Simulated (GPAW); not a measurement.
## 1 ML Fe on W(110), 1 substrate layers: exchange couplings by hand from total energies

Aim: get Heisenberg couplings of 1 ML Fe on W(110), 1 substrate layers from the energies of collinear orders, with pencil and paper, and test them on an order left out of the fit.

Main program and level: GPAW 26.7.0; revPBE; plane waves with GPAW's PAW setups, scalar-relativistic.

**1. The structure**

The cell holds 2 atoms: 1 W and 1 Fe. Cell: a = 2.741 Å, b = 2.741 Å, c = 16.101 Å, α = 90.0°, β = 90.0°, γ = 109.5°. pseudomorphic film on the substrate's lattice, hard-sphere layer spacings, unrelaxed, 14 A of vacuum. Vacuum lies along c.

**2. The parallel order**

All energies count from this run.

order1.py

```python
import json
import numpy as np
from ase import Atoms
from ase.parallel import paropen, parprint
from gpaw import GPAW

atoms = Atoms(['W', 'Fe'],
    cell=[[1.582345, -2.237774, 0.0],
         [1.582345, 2.237774, 0.0],
         [0.0, 0.0, 16.101174]],
    scaled_positions=[[0.0, 0.0, 0.434751],
         [0.5, 0.5, 0.565249]],
    pbc=True,
    magmoms=[0.0, 2.8])
atoms.calc = GPAW(mode={'name': 'pw', 'ecut': 550},
    xc='revPBE',
    kpts={'size': (10, 10, 1), 'gamma': True},
    occupations={'name': 'fermi-dirac', 'width': 0.1},
    convergence={'density': 1e-05, 'energy': 1e-05},
    maxiter=200,
    symmetry={'tolerance': 1e-4},
    txt='order1.txt')
e = atoms.get_potential_energy(force_consistent=True)
res = {'free_energy': e, 'energy_sigma0': atoms.get_potential_energy(), 'fermi_energy': atoms.calc.get_fermi_level()}
res['moments'] = atoms.get_magnetic_moments().tolist()
res['total'] = atoms.get_magnetic_moment()
parprint('site moments (muB):', np.round(res['moments'], 3))
parprint(f"total moment: {res['total']:.3f} muB")
parprint(f'free energy: {e:.6f} eV')
atoms.calc.write('order1.gpw')
with paropen('results.json', 'w') as f:
    json.dump(res, f)
```

On the command line:

```
$ OMP_NUM_THREADS=1 mpirun -n 2 gpaw python order1.py > order1.log
```

The log of the run:

```text
site moments (muB): [-0.152  2.637]
total moment: 2.509 muB
free energy: -17.203995 eV

--- order1.txt ---
Input parameters:
  mode=PW(ecut=550),
  convergence={'density': 1e-05, 'energy': 1e-05},
  kpts=MonkhorstPack(size=(10, 10, 1), gamma=True),
  maxiter=200,
  occupations=Occupations(name='fermi-dirac', width=0.1),
  symmetry=Symmetry(tolerance=0.0001),
  xc=XC(name='revPBE')

Diagonalizing LCAO Hamiltonian
[...]
|          6 |        -3.232 |     1.000 |        -2.400 |     1.000 |
|          7 |        -2.557 |     1.000 |        -1.085 |     1.000 |
[...]
|         15 |         2.536 |     0.000 |         2.660 |     0.000 |
|         16 |         2.902 |     0.000 |         2.824 |     0.000 |
|         17 |         3.944 |     0.000 |         3.952 |     0.000 |
|         18 |         4.323 |     0.000 |         4.423 |     0.000 |

No gap
No difference between direct/indirect transitions

[key lines of the parts left out:]
Free energy:     -17.203995
Converged in 18 steps
dipole moment: (-11.794020, -0.000000, 0.060894)  # |e|*Ang
Fermi level: -0.245
```

The job ended after 72 s (2 MPI ranks of Arm Neoverse N1, shared host; peak memory 0.5 GiB; 2.4 min of CPU time).

Spin moment in the augmentation sphere by atom:

```csv
atom,spin moment in the augmentation sphere (μB)
W1,-0.15
Fe2,2.64
```

Read from the output:

```
magnetization : 2.509 μB
final state   : ferromagnetic
```

After 18 cycles the largest moment stands at 2.64 μB.

**3. The orders used for the fit**

The other orders were run with the same settings, on meshes that hold the same points. Free energies (smearing 0.1 eV, its entropy term included) are divided by the number of Fe atoms; q is in fractions of the reciprocal vectors of the first run's cell.

```csv
order,atoms,mesh,free energy (eV),eV per Fe,largest moment (μB)
F +,2,10×10×1,-17.2040,-17.2040,2.64
"AF q=(1/2,1/2,0) +-",4,5×10×1,-34.1183,-17.0592,2.59
```

**4. Counting neighbours**

With E = −Σ J e_i·e_j over ordered pairs of unit vectors, turning a neighbour from parallel to opposed costs 2J a Fe atom. So an order lies 2 Σ n J over the parallel one, n being the opposed neighbours in each shell.

```csv
shell,distance (Å),neighbours,"opposed in AF q=(1/2,1/2,0) +-","opposed in AF q=(0,1/2,0) +-"
J1,2.74,4,4,2
J2,3.16,2,0,2
```

Only J1 is kept.

**5. Solving**

```
2 × 4 × J1 = +144.83 meV    (AF q=(1/2,1/2,0) +-)
J1 = +18.10 meV
```

**6. The test**

The couplings now give the orders that were left out:

```
2 × 2 × (+18.10) = +72.40 meV    (AF q=(0,1/2,0) +-)
```

The runs themselves:

```csv
order,atoms,mesh,free energy (eV),eV per Fe,largest moment (μB),over the parallel order (meV),foretold (meV)
"AF q=(0,1/2,0) +-",4,10×5×1,-34.3201,-17.1600,2.65,+43.95,+72.40
```

**7. One more shell**

The miss asks for the next shell, which takes one more order into the fit and leaves none for a test.

```
2 × 4 × J1 = +144.83 meV    (AF q=(1/2,1/2,0) +-)
2 × 2 × J1 + 2 × 2 × J2 = +43.95 meV    (AF q=(0,1/2,0) +-)
J1 = +18.10 meV
J2 = -7.12 meV
```

**8. Results**

```json
{"J1 (Fe–Fe at 2.74 Å)": "18.1 meV", "largest miss on the orders left out": "28 meV", "J1 with 2 shells": "18.1 meV", "J2 with 2 shells": "-7.12 meV"}
```

The model misses the order left out by 28 meV, 20 % of the span of the orders, so it fails: these couplings alone don't describe the crystal. With the next shell added the couplings are J1 = +18.10 and J2 = -7.12 meV, untested. The first dropped shell that the test feels is J2 at 3.16 Å. The site moments spread by 2.1 % over the orders. In a metal couplings reach far, and the mesh was not tested. The couplings are effective ones: further shells with opposed neighbours are folded into them or show in the miss. No mean-field temperature is given: it needs a model that holds, an unfrustrated order and couplings in all three dimensions.

[Logs and program files are shortened in this print: banners, set-up blocks, solver, clock and traceback lines can be left out without a mark of their own.]

[Logs are printed without paths, hosts, clocks, repeated set-up lines and the standing remarks that a program may print on its own settings, such as how far it seeks lower states.]

[Hosts, paths, dates, database ids (printed as entryN), source tags and the programs' standing remarks are cut or masked in the printed files.]

[Where a cell is said to come from a database of computed structures, the database is the Materials Project.]
